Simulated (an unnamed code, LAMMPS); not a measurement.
# Glassy 71SiO2-29K2O (mol %) (144 atoms): cheaper and dearer calculations compared, part 3 of 3

One fixed geometry of glassy 71SiO2-29K2O (mol %) (144 atoms) is solved on a ladder of settings. A setting counts as converged where the r.m.s. difference of forces stays under 1 % of the r.m.s. force.

unnamed code; Kohn-Sham DFT, PBE, PAW (set soft_2), plane waves.

The cell: 34 Si, 28 K and 82 O. The quench rate of 10 K/ps far exceeds what a furnace or splat quench reaches. The network of bonds at the start is that of the classical potential that made the cell. Only the Γ point is sampled in the main run, in a cell whose shortest periodic width is 13 Å.

So far. Step 8 (Support functions low): Forces differ from the reference by 0.71 meV/Å r.m.s., 0.049 % of their size, well within a tolerance of 1 %; the energy by -4.3 meV/atom. It took 44 s and 13 cycles; the reference's time can't be set against it, since the two runs asked for unlike analyses. Step 9 (Cutoff 600 eV): Forces differ from the reference by 0.43 meV/Å r.m.s., 0.029 % of their size, well within a tolerance of 1 %; the energy by -3.3 meV/atom.

### Step 10. All settings compared

Each row is set against the plane-wave reference (Kohn-Sham DFT, PBE, PAW (set soft_2), plane waves; r.m.s. force component 1.46 eV/Å). Energies are set beside the reference only for runs with its functional, potentials and electron count. The program adds a Pulay correction for the finite basis to its stress, so pressure follows the cutoff otherwise than in a code without one. Times are for 8 threads of AMD EPYC 9R45, shared host. The reference's time includes grids, which some other runs skip.

```tsv
run	Δ force, r.m.s. (meV/Å)	share of r.m.s. force (%)	Δ energy (meV/atom)	Δ pressure (GPa)	Δ gap (eV)	cycles	time	host memory (GiB)
reference	-	-	-	-	-	10	11 s	3.6
dispersion D4	15.3	1.04	-	-1.35	0	10	10 s	3.6
spin polarised §	0.012	8.0e-4	0	0	0	16	17 s	5.6
k-mesh 2×2×2	0.776	0.0531	-0.21	0.0024	0.0025	10	1.7 min	11
functional revPBE	49.7	3.40	-	2.21	0.163	10	10 s	3.5
support functions low	0.711	0.0487	-4.31	0.0086	-4.0e-4	13	44 s	4.6
cutoff 600 eV	0.431	0.0295	-3.33	0.0064	4.0e-4	10	16 s	5.6
```

§ No starting moments were typed, so this run doesn't test for magnetism.

### Step 11. What the reference run shows

With the settings judged, the reference run is read for its physics.

Neighbours are counted within 2.12 Å (O-Si), 3.43 Å (O-K).

Length of the force by element and coordination:

```tsv
element	coordination	atoms	mean length of the force (eV/Å)	spread	least	most
K	all	28	0.754	0.375	0.340	1.88
K	3	1	1.81	0	1.81	1.81
K	4	3	0.585	0.15	0.410	0.776
K	5	8	0.820	0.416	0.397	1.88
K	6	7	0.581	0.235	0.340	1.08
K	7	5	0.732	0.189	0.476	1.05
K	8	2	1.14	0.0341	1.11	1.18
K	9	2	0.487	0.0955	0.392	0.583
O	all	82	2.33	1.24	0.274	6.06
O	2	14	2.29	1.18	0.682	4.35
O	3	25	2.04	1.18	0.274	4.63
O	4	22	1.83	0.832	0.649	3.98
O	5	16	3.36	1.25	1.79	6.06
O	6	4	2.78	1.16	1.91	4.75
O	7	1	2.97	0	2.97	2.97
Si	all	34	2.93	1.09	0.917	4.89
```

Intrinsic-atomic-orbital charges by element and coordination:

```tsv
element	coordination	atoms	mean charge (e)	spread	least	most
K	all	28	0.863	0.0112	0.846	0.884
K	3	1	0.884	0	0.884	0.884
K	4	3	0.868	0.0069	0.861	0.877
K	5	8	0.855	0.009	0.846	0.872
K	6	7	0.863	0.0115	0.848	0.876
K	7	5	0.868	0.0082	0.861	0.883
K	8	2	0.854	0.0047	0.849	0.858
K	9	2	0.869	0.0022	0.866	0.871
O	all	82	-0.991	0.107	-1.20	-0.871
O	2	14	-0.904	0.0137	-0.923	-0.871
O	3	25	-0.935	0.0569	-1.12	-0.883
O	4	22	-0.979	0.0929	-1.16	-0.902
O	5	16	-1.11	0.066	-1.18	-0.949
O	6	4	-1.17	0.03	-1.20	-1.13
O	7	1	-1.19	0	-1.19	-1.19
Si	all	34	1.68	0.0614	1.50	1.76
```

Density of states as counts of states in windows of 1 eV (from the Fermi level), total and the larger projections:

```tsv
from (eV)	to (eV)	total	O p	Si p	K s	K p
-14	-13	65.1	0.7	0.2	0.1	63.8
-13	-12	4.2	2.8	0.2	0.0	0.0
-12	-11	11.6	7.8	0.7	0.0	0.0
-11	-10	16.3	11.2	1.5	0.0	0.0
-10	-9	23.7	17.2	3.3	0.0	0.1
-9	-8	33.4	25.5	6.2	0.0	0.1
-8	-7	22.5	17.5	4.0	0.0	0.0
-7	-6	42.3	35.4	3.5	0.2	0.1
-6	-5	77.7	67.1	4.8	0.5	0.3
-5	-4	88.5	79.9	3.5	0.8	0.3
-4	-3	78.6	73.1	2.0	0.7	0.3
-3	-2	74.8	70.3	1.7	0.5	0.3
-2	-1	17.2	16.3	0.3	0.1	0.0
-1	0	1.2	1.1	0.0	0.0	0.0
0	1	0.6	0.0	0.0	0.5	0.0
1	2	3.5	0.2	0.0	2.5	0.0
2	3	7.9	0.4	0.3	4.4	0.1
3	4	23.4	1.4	2.4	8.4	0.1
4	5	52.0	2.6	7.8	9.1	0.1
```

Between -26 and -14 eV lie 267 more states.

The stored curve holds about 824 of the 880 electrons; the rest, give or take the few that broadening carries across the Fermi level, lie in deeper levels below its range.

The levels nearest the highest filled one (over half full), pooled over k-points and spins:

```tsv
level less the highest filled one (eV)	occupation
-0.695	2
-0.587	2
-0.387	2
-0.265	2
-0.0686	2
0	2
2.08	0
2.69	0
3.18	0
3.31	0
3.79	0
3.90	0
```

Valence density in the ac plane at fractional y = 0.369, with atoms of Si and K and O within 0.2 Å of it. It is the smooth field of the valence electrons, not physical close to the nuclei.

Values in e/Å³, 13 rows by 16 columns, each cell a mean:
```
2.3 0.2 0.2 1.9 1.4 0.1 0.1 0.1 0.1 0.0 0.0 1.1 4.7 0.8 0.2 2.1
0.1 0.1 0.1 1.0 0.7 0.2 0.3 0.3 0.3 0.1 0.0 0.3 1.0 0.2 0.0 0.1
0.1 0.2 0.1 0.0 0.1 0.3 0.3 0.4 0.4 0.1 0.0 0.0 0.1 0.3 0.1 0.0
0.4 1.0 0.3 0.1 0.0 0.0 0.1 1.7 1.8 0.2 0.3 0.3 0.1 0.2 0.1 0.1
0.1 0.2 0.1 0.1 0.0 0.0 0.0 0.3 0.5 0.4 1.6 1.6 0.2 0.5 0.6 0.1
0.1 0.1 0.0 0.0 0.1 0.2 0.1 0.2 1.5 0.8 0.2 0.2 0.1 2.6 3.6 0.2
1.2 1.0 0.1 0.1 0.2 0.3 0.2 0.1 0.9 0.4 0.1 0.2 0.2 0.3 0.4 0.1
0.6 0.5 0.2 2.2 1.8 0.2 0.3 0.1 0.0 0.0 0.1 1.0 0.7 0.0 0.0 0.1
0.1 0.0 0.2 2.3 1.7 0.2 0.2 0.1 0.0 0.0 0.0 0.2 0.1 0.0 0.4 0.8
0.3 0.0 0.2 0.4 0.1 0.0 0.0 0.0 0.0 0.0 0.0 0.0 0.0 0.1 1.8 4.2
0.1 0.1 1.8 3.3 0.6 0.1 0.1 0.1 0.0 0.1 0.5 0.2 0.0 0.1 0.2 0.3
0.0 0.0 0.6 1.2 0.2 0.9 3.5 0.5 0.0 0.4 4.5 1.8 0.2 0.2 0.1 0.0
1.4 0.1 0.0 0.1 0.1 0.4 1.4 0.3 0.0 0.1 0.5 0.5 0.4 0.1 0.1 1.3
```
Columns run along a (13.1 Å), rows up along c (13.1 Å). Atoms in or near the plane, at fractional coordinates: Si at (0.34, 0.42), Si at (0.45, 0.83), K at (0.20, 0.17), K at (0.99, 0.98), O at (0.95, 0.27), O at (0.87, 0.57), O at (0.39, 0.09), O at (0.66, 0.11), O at (0.23, 0.38), O at (0.77, 0.94).

Electrostatic potential energy in the ac plane at fractional y = 0.369, with atoms of Si and K and O within 0.2 Å of it. With pseudopotentials it is smooth inside the atoms' cores, unlike the true potential.

Ten even steps from '0' (-38 eV) to '9' (11 eV), each cell a mean:
```
0168887533689999999999999984016998620
3588987300379999889999999982005998863
8899998533689986446899999997668999988
9999999888999861001789999999888999999
9999999999999961002799999999999999999
9877789999999987544799999999999999999
9865789999999999841389999999999888999
9988899999999999986666786469998888899
9999999999999999998521475359998878999
9999999999999999998633589999998312799
9888999999999999998436899999998201799
7556899999988899999657999999999878998
5224799999753368999999999877789999998
7556899976500027899999998754578999998
8888999400220047999999998755688999999
9999999622687789999999999888899999999
9999999999999999999999999999999997324
8999988889999999999999999999999985001
9999864236899999999999999999999887557
9998740003799999999999999999999988999
9998851015899977999999941279999999999
8888887678999401699999820048889999998
6788888888999623799999986676678999887
0368998888899999999999999877678998741
```
Columns run along a (13.1 Å; values clipped at the 3rd and 97th percentile), rows up along c (13.1 Å). Atoms in or near the plane, at fractional coordinates: Si at (0.34, 0.42), Si at (0.45, 0.83), K at (0.20, 0.17), K at (0.99, 0.98), O at (0.95, 0.27), O at (0.87, 0.57), O at (0.39, 0.09), O at (0.66, 0.11), O at (0.23, 0.38), O at (0.77, 0.94).

Mean intrinsic-atomic-orbital charges: K +0.86, O -0.99, Si +1.68 e. The largest share in the top eV of filled states is O p (97 % of the projected weight), and in the lowest eV of empty states K s (80 % of the projected weight).

### Step 12. Distances and neighbours

These statistics describe the geometry on which the runs were made.

Density 2.46 g/cm³, 15.76 Å³ an atom.

Pair distribution functions g(r), in bins of 0.2 Å:

```tsv
r (Å)	total	O-O	O-Si	O-K	Si-Si	Si-K	K-K
1.40	0.04	0.00	0.15	0.00	0.00	0.00	0.00
1.60	4.07	0.00	15.15	0.00	0.00	0.00	0.00
1.80	0.44	0.00	1.64	0.00	0.00	0.00	0.00
2.00	0.00	0.00	0.00	0.00	0.00	0.00	0.00
2.20	0.00	0.00	0.00	0.00	0.00	0.00	0.00
2.40	0.23	0.36	0.00	0.52	0.00	0.00	0.00
2.60	2.50	6.37	0.05	1.84	0.00	0.00	0.35
2.80	0.90	1.31	0.00	1.92	0.00	0.00	1.48
3.00	0.68	0.12	0.00	1.81	3.23	0.51	0.51
3.20	0.91	0.39	0.22	1.26	5.07	0.92	1.98
3.40	0.86	0.61	0.95	0.69	0.28	1.80	1.95
3.60	1.10	0.83	1.44	1.04	0.00	1.75	1.23
3.80	1.15	0.74	1.49	0.76	0.21	2.69	1.93
4.00	1.19	0.86	2.00	0.57	0.67	1.73	1.29
4.20	1.25	0.61	2.17	1.14	1.06	1.31	1.03
4.40	0.88	0.88	0.97	0.73	1.05	0.83	0.95
4.60	0.85	1.01	0.53	0.94	1.03	0.82	1.10
4.80	1.08	1.44	0.67	1.29	0.94	0.62	0.80
5.00	1.11	1.66	0.67	0.99	1.50	0.49	1.11
5.20	1.01	1.42	0.64	1.19	0.86	0.53	0.68
5.40	0.89	0.97	0.90	1.04	0.69	0.49	0.55
5.60	0.86	0.70	0.86	1.06	1.15	0.82	0.81
5.80	0.91	0.80	1.04	0.80	1.54	0.82	0.89
6.00	0.96	0.75	1.19	1.01	0.70	1.17	0.71
6.20	0.97	0.85	1.08	0.89	0.73	1.46	0.84
6.40	1.06	0.94	1.35	1.01	0.65	1.09	1.07
```

Bonds by pair of elements; cutoffs follow the first minimum of g(r), held within bounds set by covalent radii, and pairs that aren't listed don't count as bonded:

```tsv
pair A-B	cutoff (Å)	bonds	mean length (Å)	spread (Å)	shortest (Å)	B about A	A about B
O-Si	2.12	136	1.61	0.059	1.49	1.66	4
O-K	3.43	166	2.92	0.26	2.43	2.02	5.93
```

How many atoms have how many bonded neighbours:

```tsv
element	mean	2	3	4	5	6	7	8	9
K	5.93	0	1	3	8	7	5	2	2
O	3.68	14	25	22	16	4	1	0	0
Si	4	0	0	34	0	0	0	0	0
```

Bond angles, per cent of each kind in bins of 5°:

```tsv
angle (°)	K-O-Si	O-Si-O	K-O-K	Si-O-Si
50–55	0.0	0.0	3.9	0.0
55–60	0.0	0.0	4.4	0.0
60–65	0.0	0.0	4.4	0.0
65–70	0.4	0.0	7.1	0.0
70–75	0.9	0.0	7.7	0.0
75–80	3.1	0.0	11.0	0.0
80–85	4.0	0.0	11.0	0.0
85–90	11.9	0.0	6.6	0.0
90–95	14.2	0.0	2.2	0.0
95–100	7.5	3.9	5.0	0.0
100–105	9.3	17.6	7.1	0.0
105–110	9.3	35.8	4.4	0.0
110–115	6.2	29.4	3.3	0.0
115–120	7.1	9.8	2.8	0.0
120–125	7.1	2.0	3.3	0.0
125–130	5.3	1.5	2.2	3.7
130–135	3.5	0.0	2.2	5.6
135–140	2.2	0.0	2.8	16.7
140–145	2.6	0.0	2.2	16.7
145–150	0.9	0.0	1.7	11.1
150–155	2.6	0.0	1.7	9.3
155–160	0.4	0.0	1.1	13.0
160–165	0.4	0.0	0.5	7.4
165–170	0.9	0.0	0.5	3.7
170–175	0.0	0.0	0.5	9.3
175–180	0.0	0.0	0.5	3.7
```

Bond angles (no mean is given where the spread exceeds 20°):

```tsv
angle	count	mean (°)	spread (°)
K-O-Si	226	-	-
O-Si-O	204	109	5.5
K-O-K	182	-	-
Si-O-Si	54	151	12.7
```

Oxygen atoms by the number of network formers (Si, P, Ge, B, Al, As, Ga) bound to them:

```tsv
network formers bound to O	O atoms	per cent
0	0	0
1	28	34.1
2	54	65.9
```

Network units: each former by its oxygen neighbours and how many of them bridge to another former:

```tsv
former	O neighbours	bridging O	atoms
Si	4	1	1
Si	4	2	5
Si	4	3	15
Si	4	4	13
```

Bond length by coordination (bonds to H left out):

```tsv
element	coordination	atoms	mean bond length (Å)
K	3	1	2.65
K	4	3	2.77
K	5	8	2.86
K	6	7	2.94
K	7	5	2.94
K	8	2	3.05
K	9	2	3.00
O	2	14	1.62
O	3	25	2.13
O	4	22	2.38
O	5	16	2.59
O	6	4	2.64
O	7	1	2.76
```

For some of the pairs, g(r) has its first main peak near 2.6 Å (O-O), 1.6 Å (O-Si), 2.7 Å (O-K) and 3.1 Å (Si-Si). Counting bonds as in the table, 29 % of K atoms have 5, 30 % of O atoms have 3 and all Si atoms have 4 bonded neighbours. 66 % of the oxygens bridge two formers (Si) and 34 % are non-bridging. The commonest Si unit has 4 oxygens, 3 of them shared with other formers (15 of 34 atoms).

The surroundings of O132, whose charge lies farthest from its element's mean, nearest first, numbered as they follow in the input and with coordinates relative to it.

```tsv
atom	x	y	z	distance (Å)	bonds	intrinsic-atomic-orbital charge (e)	Fx	Fy	Fz (eV/Å)
O132	0.00	0.00	0.00	0.00	6	-1.20	1.39	-2.02	0.27
Si14	-0.55	1.33	-0.63	1.58	4	1.50	-1.34	1.89	-1.82
K46	-0.76	0.44	2.27	2.43	4	0.87	0.10	0.00	0.40
K55	-1.73	-1.52	-1.08	2.55	6	0.85	-0.29	-0.14	0.11
O103	0.05	2.60	0.15	2.61	6	-1.20	1.35	0.80	1.08
K51	1.23	-2.26	0.52	2.63	5	0.85	0.04	-0.42	0.47
O77	-0.14	1.37	-2.29	2.67	5	-0.95	1.69	-0.74	0.71
O98	-2.14	1.50	-0.76	2.72	6	-1.17	-1.79	-0.66	0.56
K37	2.49	1.50	-0.26	2.91	6	0.85	0.35	0.12	-0.15
K40	1.54	-1.55	-2.17	3.07	8	0.86	0.65	0.00	-0.98
O86	-1.15	-3.47	0.51	3.69	5	-1.18	1.23	-0.46	-2.39
O109	-2.45	-2.00	2.15	3.82	6	-1.13	-1.49	3.91	2.24
O119	3.80	-1.22	0.15	3.99	7	-1.19	-1.66	-0.04	2.47
```

The column of bonds counts only the pairs O-Si within 2.12 Å, O-K within 3.43 Å; other neighbours, such as metal atoms beside each other in a compound, aren't counted, and periodic images can show an atom twice.

### Step 13. Results

```
free energy per atom                             : -773.2211 eV/atom
pressure                                         : 6.182 GPa
r.m.s. force component                           : 1.462 eV/Å
gap (highest filled to lowest empty level) : 2.08 eV
wall time of the 7 DFT runs                      : 3.5 min
```

What this shows: Tightening the reference moves its forces by 0.029 % with a cutoff of 600 eV and 0.053 % with the k-mesh 2×2×2, within the tolerance. Of the other numerical variants, support functions low (0.049 %) stays within 1 % of the reference. Among the changes of functional, dispersion, potentials or spin set against this reference that can be judged, functional revPBE moves the forces most, by 50 meV/Å r.m.s. (3.4 %). Left aside here: spin polarised (0.012 meV/Å). At 144 atoms the run with support functions low takes roughly 3.9 times the time of plane waves (whose run also made extra analyses, so the like-for-like ratio is larger), in 13 SCF cycles against 10. Differences between support functions and plane waves include what basis error the plane-wave run still has.

The highest filled and lowest empty levels differ by 2.08 eV (at Γ alone); a semilocal functional tends to put such gaps too low. In a disordered cell it changes from sample to sample, and tail or defect levels can set it. Counting bonds as in the table, 29 % of K atoms have 5, 30 % of O atoms have 3 and all Si atoms have 4 bonded neighbours. 66 % of the oxygens bridge two formers (Si) and 34 % are non-bridging.

**Limits.** In the spin-polarised runs the search for a state of lower energy was switched off. The force components of 1.5 eV/Å r.m.s. reflect the temperature of the frame as well as the gap between the generating potential and DFT. The pressure of 6.2 GPa is that of one thermal frame, in which the classical model's bond lengths enter as well as the volume, without the kinetic term.

[Logs are printed without paths, hosts, clocks, repeated set-up lines and the standing remarks that a program may print on its own settings, such as how far it seeks lower states.]

[Hosts, paths, dates, database ids (printed as entryN), source tags and the programs' standing remarks are cut or masked in the printed files.]
